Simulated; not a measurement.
# Al-Os-Al stack of (100) layers: lattice stability ahead of a resistivity run, part 2 of 3

Question: is the lattice of Al-Os-Al stack of (100) layers stable, and if so, what are its coupling constant and resistivity?

DFT LDA, scalar-relativistic, plane waves, PAW.

So far: Set-up; Rough relaxation.

### 3. Relaxing cell and atoms

The structure is brought to rest under this functional.

The input, input.yaml:

```yaml
crystal:
  lattice:
    - [2.9485162889, 0.0, 0.0]
    - [0.0, 2.9485162889, 0.0]
    - [0.0, 0.0, 31.4635181842]
  atoms:
    - { symbol: Al, position: [0.0, 0.0, 0.1910192407] }
    - { symbol: Os, position: [0.5, 0.5, 0.2356977359] }
    - { symbol: Al, position: [0.0, 0.0, 0.2803762312] }
  periodic: [true, true, false]
kpoints:
  mp_grid: { grid: [10, 10, 1] }
hamiltonian:
  xc: lda
scf:
  occupations: { method: gaussian, width: 0.1 }
output:
  forces: true
  stress: true
  eigenvalues: true
  write_density: true
  write_potential: true
  elf: true
  volumetric_format: npy
relax:
  adjacent_minimum: "off"
  f_tol: 0.005
  max_steps: 80
  cell: { stress_2d_tol: 0.02 }
```

Command:

```console
$ dft run input.yaml --threads 8 --pin off --max-ram 16384MiB --backend cpu --events-out ev --progress --plain --runs-dir out
```

Numbers of over 12 decimals in the logs are rounded to 6 here.

What it wrote:

```text
[the first part of the log is left out]
  E_paw        = -9635.400336  (= ΣΔE_a)
  E_vpaw       = -225.433317  (= ΣTr[D̂ρ^β])
  E_aug_tail   = -0.000084  (compensation charges beyond the density's cutoff)
  E_ewald      = 15455.768005
  E_core_change = 0.474167  (= ΣΔE_core)
  E_smearing   = -0.015428  (= −TS)
  E_closure    = 0.000000  (closes the sum)
  Σ components = -12143.612940   (vs F -12143.612940, Δ=0.00e0)
--- Forces (eV/Å), atoms counted from 1 ---
  atom   1  Al     0.00000000    -0.00000000     0.00004219
  atom   2  Os     0.00000000     0.00000000     0.00000000
  atom   3  Al    -0.00000000     0.00000000    -0.00004219
  max |Σ_I F_I| component: 2.65e-23 eV/Å
--- 2D stress c σ (N/m, compression-positive) ---
       -0.001339      -0.000000      -0.000000
       -0.000000      -0.001339      -0.000000
       -0.000000      -0.000000      -0.000000
  P = ½ c Tr σ = -0.0013 N/m
--- Band table (eV; the first three rows and the last of 21) ---
[...]
--- Relaxed structure (3 steps of the walk, 3 accepted, 1 SCFs on fresh bases) ---
[...]
cell:  # Å, volume = 273.5447 Å³
    - [2.948563, 0.0, 0]
    - [0.0, 2.948563, 0]
    - [0, 0, 31.4635181842]
  atoms:
    - { symbol: Al, position: [0, 0, 0.190935] }
    - { symbol: Os, position: [0.500000, 0.500000, 0.235698] }
    - { symbol: Al, position: [0, 0, 0.280461] }
```

Elapsed: 3.7 s, on 8 threads of Arm Neoverse V2, shared host; peak memory 0.67 GiB; 25 s of CPU time.

Little changed from the start: no atom moved by 0.005 Å and no cell edge by 0.1 %.

ELF in the ca plane at fractional y = 1.000, with atoms of Al within 0.2 Å of it. It is the smooth field of the valence electrons, not physical close to the nuclei.

Ten even steps from '0' (0.00) to '9' (0.67), each cell a mean:
```
00000000013689710024553000499742100000000000
00000000012578863466667534798642100000000000
00000000012357898876667888986421000000000000
00000000011346889876666789875321000000000000
00000000011356899876666889876421000000000000
00000000012468886777667767887531000000000000
00000000013579830145555201598642100000000000
00000000023689712114442021399752100000000000
```
Columns run along c (16.0 Å, from fractional 0.00 to 0.51 of the cell), rows up along a (2.9 Å). Atoms in or near the plane, at fractional coordinates: Al at (0.19, 0.00), Al at (0.28, 0.00).

Valence density in the ca plane at fractional y = 1.000, with atoms of Al within 0.2 Å of it. It is the smooth field of the valence electrons, not physical close to the nuclei.

Ten even steps from '0' (0.00 e/Å³) to '9' (0.35 e/Å³), each cell a mean:
```
00000000000012322257676322331000000000000000
00000000000012344578888644321000000000000000
00000000000001246789998865321000000000000000
00000000000001245789998764311000000000000000
00000000000001245789998865321000000000000000
00000000000001345788888765321000000000000000
00000000000012332367777533321000000000000000
00000000000012321146665212331000000000000000
```
Columns run along c (16.0 Å, from fractional 0.00 to 0.51 of the cell), rows up along a (2.9 Å). Atoms in or near the plane, at fractional coordinates: Al at (0.19, 0.00), Al at (0.28, 0.00).

Electrostatic potential energy in the ca plane at fractional y = 1.000, with atoms of Al within 0.2 Å of it. With pseudopotentials it is smooth inside the atoms' cores, unlike the true potential.

Values in eV, 5 rows by 16 columns, each cell a mean:
```
  0   0   0   0  -3 -18 -18  -7 -18 -18  -4   0   0   0   0   0
  0   0   0   0  -1  -8 -10  -4  -9  -9  -2   0   0   0   0   0
  0   0   0   0  -1  -4  -4  -4  -4  -4  -1   0   0   0   0   0
  0   0   0   0  -2 -12 -15  -5 -14 -14  -2   0   0   0   0   0
  0   0   0   0  -3 -17 -16  -8 -16 -18  -4   0   0   0   0   0
```
Columns run along c (16.0 Å, from fractional 0.00 to 0.51 of the cell; values clipped at the 3rd and 97th percentile), rows up along a (2.9 Å). Atoms in or near the plane, at fractional coordinates: Al at (0.19, 0.00), Al at (0.28, 0.00).

### 4. Relaxing tightly for phonons

No force is left; the cell is relaxed once more with another smearing and tight thresholds.

input.yaml, the sections that differ from step 3:

```yaml
crystal:
  lattice:
    - [2.9485634161, 0.0, 0.0]
    - [0.0, 2.9485634161, 0.0]
    - [0.0, 0.0, 31.4635181842]
  atoms:
    - { symbol: Al, position: [0.0, 0.0, 0.1909346748] }
    - { symbol: Os, position: [0.5, 0.5, 0.2356977359] }
    - { symbol: Al, position: [0.0, 0.0, 0.280460797] }
  periodic: [true, true, false]
scf:
  occupations: { method: methfessel_paxton, width: 0.2 }
relax:
  adjacent_minimum: "off"
  f_tol: 0.001
  max_steps: 60
  cell: { stress_2d_tol: 0.002 }
# kpoints, hamiltonian, output: as in step 3
```

What it wrote:

```text
[the first part of the log is left out]
  E_paw        = -9635.403780  (= ΣΔE_a)
  E_vpaw       = -225.438000  (= ΣTr[D̂ρ^β])
  E_aug_tail   = -0.000085  (compensation charges beyond the density's cutoff)
  E_ewald      = 15442.861606
  E_core_change = 0.474167  (= ΣΔE_core)
  E_smearing   = -0.007384  (= −TS)
  E_closure    = -0.000000  (closes the sum)
  Σ components = -12143.607571   (vs F -12143.607571, Δ=0.00e0)
--- Forces (eV/Å), atoms counted from 1 ---
  atom   1  Al    -0.00000000    -0.00000000     0.00005447
  atom   2  Os     0.00000000    -0.00000000     0.00000000
  atom   3  Al    -0.00000000    -0.00000000    -0.00005447
  max |Σ_I F_I| component: 6.62e-23 eV/Å
--- 2D stress c σ (N/m, compression-positive) ---
        0.000156       0.000000       0.000000
        0.000000       0.000156       0.000000
        0.000000       0.000000       0.000000
  P = ½ c Tr σ = 0.0002 N/m
--- Band table (eV; the first three rows and the last of 21) ---
[...]
--- Relaxed structure (3 steps of the walk, 3 accepted, 1 SCFs on fresh bases) ---
[...]
cell:  # Å, volume = 273.7880 Å³
    - [2.949875, 0, 0.0]
    - [0, 2.949875, 0.0]
    - [0.0, 0.0, 31.4635181842]
  atoms:
    - { symbol: Al, position: [0, 0, 0.190999] }
    - { symbol: Os, position: [0.5, 0.5, 0.235698] }
    - { symbol: Al, position: [0, 0, 0.280397] }
```

It took 3.7 s on 8 threads; peak memory 0.67 GiB.

Little changed from the start: no atom moved by 0.005 Å and no cell edge by 0.1 %.

Electrostatic potential energy in the ca plane at fractional y = 0.000, with atoms of Al within 0.2 Å of it. With pseudopotentials it is smooth inside the atoms' cores, unlike the true potential.

Ten even steps from '0' (-22 eV) to '9' (0 eV), each cell a mean:
```
99999999999986204304761142058999999999999999
99999999999997510026874100368999999999999999
99999999999998764567887655689999999999999999
99999999999999887888888877889999999999999999
99999999999999876778888767789999999999999999
99999999999998631247876312578999999999999999
99999999999987301115773010158999999999999999
99999999999986115503761263047999999999999999
```
Columns run along c (16.0 Å, from fractional 0.00 to 0.51 of the cell; values clipped at the 3rd and 97th percentile), rows up along a (2.9 Å). Atoms in or near the plane, at fractional coordinates: Al at (0.19, 0.00), Al at (0.28, 0.00).

Valence density in the ca plane at fractional y = 0.000, with atoms of Al within 0.2 Å of it. It is the smooth field of the valence electrons, not physical close to the nuclei.

Ten even steps from '0' (0.00 e/Å³) to '9' (0.35 e/Å³), each cell a mean:
```
00000000000012322257676322331000000000000000
00000000000012344578888644321000000000000000
00000000000001246789998865321000000000000000
00000000000001245789998764311000000000000000
00000000000001245789998865321000000000000000
00000000000001345788888765321000000000000000
00000000000012332367777533321000000000000000
00000000000012321146665212331000000000000000
```
Columns run along c (16.0 Å, from fractional 0.00 to 0.51 of the cell), rows up along a (2.9 Å). Atoms in or near the plane, at fractional coordinates: Al at (0.19, 0.00), Al at (0.28, 0.00).

ELF in the ca plane at fractional y = 0.000, with atoms of Al within 0.2 Å of it. It is the smooth field of the valence electrons, not physical close to the nuclei.

Ten even steps from '0' (0.00) to '9' (0.67), each cell a mean:
```
00000000013689710024553000499742100000000000
00000000012578863466667534798642100000000000
00000000012357898876667888986421000000000000
00000000011346899876666789875321000000000000
00000000011356899876667889876421000000000000
00000000012468886777667767887531000000000000
00000000013579830145555201598642100000000000
00000000023689712114442021399752100000000000
```
Columns run along c (16.0 Å, from fractional 0.00 to 0.51 of the cell), rows up along a (2.9 Å). Atoms in or near the plane, at fractional coordinates: Al at (0.19, 0.00), Al at (0.28, 0.00).

### 5. Phonons by linear response: q 2×2×1, k 6×6×1

Before any scattering is computed, the phonons show whether the structure is a minimum.

The input, input.yaml:

```yaml
crystal:
  lattice:
    - [2.9498748629, 0.0, 0.0]
    - [0.0, 2.9498748629, 0.0]
    - [0.0, 0.0, 31.4635181842]
  atoms:
    - { symbol: Al, position: [0.0, 0.0, 0.1909988121] }
    - { symbol: Os, position: [0.5, 0.5, 0.2356977359] }
    - { symbol: Al, position: [0.0, 0.0, 0.2803966597] }
  periodic: [true, true, false]
kpoints:
  mp_grid: { grid: [6, 6, 1] }
hamiltonian:
  xc: lda
scf:
  occupations: { method: methfessel_paxton, width: 0.2 }
output:
  eigenvalues: true
phonons:
  method: dfpt
  qmesh: [2, 2, 1]
  temperatures: { t_max: 1000, t_step: 50 }
  qpath:
    path: [[0.0, 0.0, 0.0], [0.0, 0.5, 0.0], [0.5, 0.5, 0.0], [0.0, 0.0, 0.0]]
    npoints: 10
```

What it wrote:

```text
Warning: crystal.symmetry: narrowed to the stabiliser of the run's FFT grids — unitary ops 16 → 8. A phonons.method: dfpt run fills in the rows of the dynamical matrix that it does not solve by its symmetry operations, which is exact only for operations that map its FFT grids onto themselves: filled in by any other, the frequencies could depend on the order in which like atoms are typed, or, by more than the grids' own error, on where the crystal sits among the grids' points. Excluded: 8 operations. The run can therefore solve more perturbations, solve them on more k-points, or both, and cost more. [rest of the remark cut]
[...]
Crystal: 3 atoms, lattice volume = 273.788 Å³
Basis set: ecut = 420 eV, 5221 PW (Γ), exchange–correlation on 40×40×432 points (8 copies of the dense FFT grid, shifted against one another)
Bands: 15, of which v1, the nominal top of the filled ones, is band 11 counted from 1 (10 counted from 0)
Symmetry: 16 space group operations
k-points: 10 of 36 (irreducible under 8 space group operations)
[...]
SCF iter   1: F=—  HF=-12143.613601 eV  |F-HF|=—  |Δ(HF+E_count)|=         —  Δρ=6.29e-3  dr2=1.88e-1  ethr=1.77e-3  ⟨swp⟩=11.5  Hψ=1405  notcnv=0
[...]
SCF iter  13: F=-12143.580136 eV  HF=-12143.580136 eV  |F-HF|=2.36e-11  |Δ(HF+E_count)|=  1.75e-10  S|Δr|=    0.00e0  Δρ=2.18e-8  dr2=1.76e-12  ethr=1.00e-12  ⟨swp⟩=15.0  Hψ=1292  notcnv=0
SCF 1 converged in 13 iterations: F = -12143.580136 eV  dr2 = 1.76e-12
[...]
phonons: the bands overlap, so this run is a metal and interpolates without the dipole-dipole term. If the crystal is really an insulator or semiconductor, its LO-TO splitting is missing
NSCF: frozen V_eff on 10 k-points
[...]
DFPT response loops at q = (0, 0, 0) (fractional): preconditioner auto → none (partly filled bands, converged f_vac=0.751); β = 0.50; Broyden in place of MSR1
[...]
SCF converged after 13 iterations
Stability not checked: this state was not tested for a lower state beside it, because cold or Methfessel-Paxton smearing, or corrected tetrahedra, fill the levels in a way that the test cannot read (fill_not_monotonic; see scf.lower_state_search)
Free energy (F): -12143.580136 eV
[...]
Internal energy: -12143.564449 eV  (E = F + TS)
E sigma→0 (E₀):  -12143.576215 eV
Entropy (-TS):   -0.015687 eV (-5.229 meV/atom)
Fermi energy:    -3.935131 eV
[...]
--- Band table (eV; the first three rows and the last of 10) ---
  k-point 0: bands = [... 7 lower, -8.6306, -5.2714, -5.2714, -4.1774, -3.8705, -3.3079, -0.3824, -0.1433]
  k-point 1: bands = [... 7 lower, -8.3283, -6.0024, -5.1503, -4.6890, -4.0305, -2.6739, -0.2539, 0.1742]
  k-point 2: bands = [... 7 lower, -7.5014, -6.5070, -5.8606, -4.8907, -3.9965, -2.5877, -1.7608, 0.5890]
  k-point 9: bands = [... 7 lower, -5.9822, -5.4450, -5.4450, -2.8621, -2.0196, -1.4529, -0.5551, 0.2707]
--- Phonons (Γ-DFPT): 6 representative perturbations + reference (Σ response iterations 24) ---
  ASR residual: 6.775e-5 → 0.000e0 eV/Å²; symmetrization residual: 1.034e-5 eV/Å²
  The last average, over the group as it would stand without the narrowing to the FFT grids, took up to 6.977e-6 eV/Å² of the zone centre's force constants
  ASR residual per site (eV/Å²): 6.72e-6 6.78e-5 1.02e-5
  Γ frequencies (cm⁻¹): 0.00 0.00 0.00 218.99 253.00 253.00 269.09 269.09 311.86
--- Phonons (arbitrary-q DFPT): 3 irreducible q on the 2×2×1 mesh ---
  q = [0.0000, 0.0000, 0.0000] (star 1, of the zone-centre solve; hermiticity 1.85e-6, symmetrization 2.44e-12, taken by the last average 6.23e-7): -0.00 0.00 0.00 218.99 253.00 253.00 269.09 269.09 311.86
  q = [0.0000, -0.5000, 0.0000] (star 2, 9 solved perturbations on 16 of 36 k-point pairs; hermiticity 2.97e-7, symmetrization 1.95e-9, taken by the last average 2.40e-7): -86.62 128.88 155.96 208.03 243.75 255.34 258.94 334.61 360.05
  q = [-0.5000, -0.5000, 0.0000] (star 1, 6 solved perturbations in 78 linear systems a pass and spin channel, the states on 16 of 36 k-point pairs; hermiticity 1.60e-7, symmetrization 1.51e-9, taken by the last average 2.86e-7): -108.38 139.64 139.64 172.15 172.15 212.45 311.01 322.67 322.67
  sum rule: each row above includes the acoustic sum rule's correction from the zone centre's row sums; it moved no ω² by more than (0.32 cm⁻¹)²
  mesh force constants: q→R imaginary residual 9.69e-18; ASR residual 6.775e-5 → 0.000e0 eV/Å²; symmetrization residual 7.994e-15 eV/Å²
  interpolated dispersion: 31 rows × 9 modes
  density of states and harmonic sums: on the 22×22×1 q-mesh, interpolated from the force constants of a 2×2×1 supercell (no non-analytic term)
  largest difference from the sums on the solved wave vectors: F 8.69e-2 eV, S 1.30e-4 and C_V 4.27e-5 eV/K
  zero-point energy: 0.115540 eV/cell   skipped modes (ω ≤ 0): 80, of them read as no rigid motion or as one in doubt: 77 (9.979e-1 modes/cell left out, lowest -114.12 cm⁻¹)   left out of the sums: 1.12e-1 of the cell's modes: C_V's classical limit lies that fraction below 3 k_B per atom; for a crystal, a wire or a layer, F and S can be off by more, and a phonons.interpolated_qmesh denser along its periods is the remedy for the sampling
```

It took 18 s on 8 threads; peak memory 0.81 GiB; 2 min of CPU time.

The column dr2 measures how far the density is from self-consistency, as an energy; F and HF (Harris–Foulkes) agree once it is small.

Numbers from this step:

* share of imaginary modes in the plain interpolation between solved wavevectors: 0.1108
* highest frequency, solved or plainly interpolated: 360.1 cm⁻¹

Solved on the 2×2×1 mesh alone; all other wavevectors are interpolated. Phonon branches along the path, in cm⁻¹:

```tsv
point	branch 1	branch 2	branch 3	branch 4	branch 5	branch 6	branch 7	branch 8	branch 9
Γ	0	0	0	219	253	253	269	269	312
halfway	-66	88	136	210	248	263	277	300	316
X	-87	129	156	208	244	255	259	335	360
halfway	-109	146	153	210	211	270	270	303	337
M	-108	140	140	172	172	212	311	323	323
halfway	-94	113	157	209	252	269	279	289	315
Γ	0	0	0	219	253	253	269	269	312
```

The phonon branches as a text plot (rows in cm⁻¹):

```
    350 |           *************
    330 |         ************   *******************
    311 |****  *****          *  *****************  *****  ******
    291 |    *****            *** ****       *****************
    271 |************     ****   *                ***************
    251 |************************ **              ***************
    232 |                   ***                 ****
    212 |********************************************************
    192 |                         *****    *****
    172 |                             *******
    153 |         *********************    **************
    133 |       **     ********       **************
    113 |      *    ***                             ***  **
     93 |    ** ****                                   **  ***
     74 |  **  *                                         **
     54 |    **                                            *****
     34 | ***                                                 **
     14 | *
     -5 |*                                                      *
    -25 | ***                                                 **
    -45 |    **                                            ***
    -65 |      *****                                     **
    -84 |           **********                      *****
   -104 |                     **********************
         Γ               X               M                      Γ
```

Lowest modes at the softest wavevector of the mesh. The modes at q = (0.500, 0.500, 0.000) (shares of kinetic energy by element, %) (negative means imaginary):

```tsv
mode	frequency (cm⁻¹)	Al %	Os %
1	-108.4	0	100
2	139.6	29	71
3	139.6	29	71
4	172.1	100	0
5	172.1	100	0
6	212.5	100	0
```

Displacements in mode 1 (-108.4 cm⁻¹), the largest set to 1, in the home cell:
```
Al1  0.00  0.00  0.00
Os2  0.00  0.00 -1.00
Al3  0.00  0.00  0.00
```

Displacements in mode 5 (172.1 cm⁻¹), the largest set to 1, in the home cell:
```
Al1  1.00 -0.20  0.00
Os2  0.00  0.00  0.00
Al3 -1.00  0.20  0.00
```

Among the solved wavevectors the lowest mode, translations apart, is -108 cm⁻¹, imaginary.

[end of part 2 of 3]

[Logs are printed without paths, hosts, clocks, repeated set-up lines and the standing remarks that a program may print on its own settings, such as how far it seeks lower states.]

[Hosts, paths, dates, database ids (printed as entryN), source tags and the programs' standing remarks are cut or masked in the printed files.]
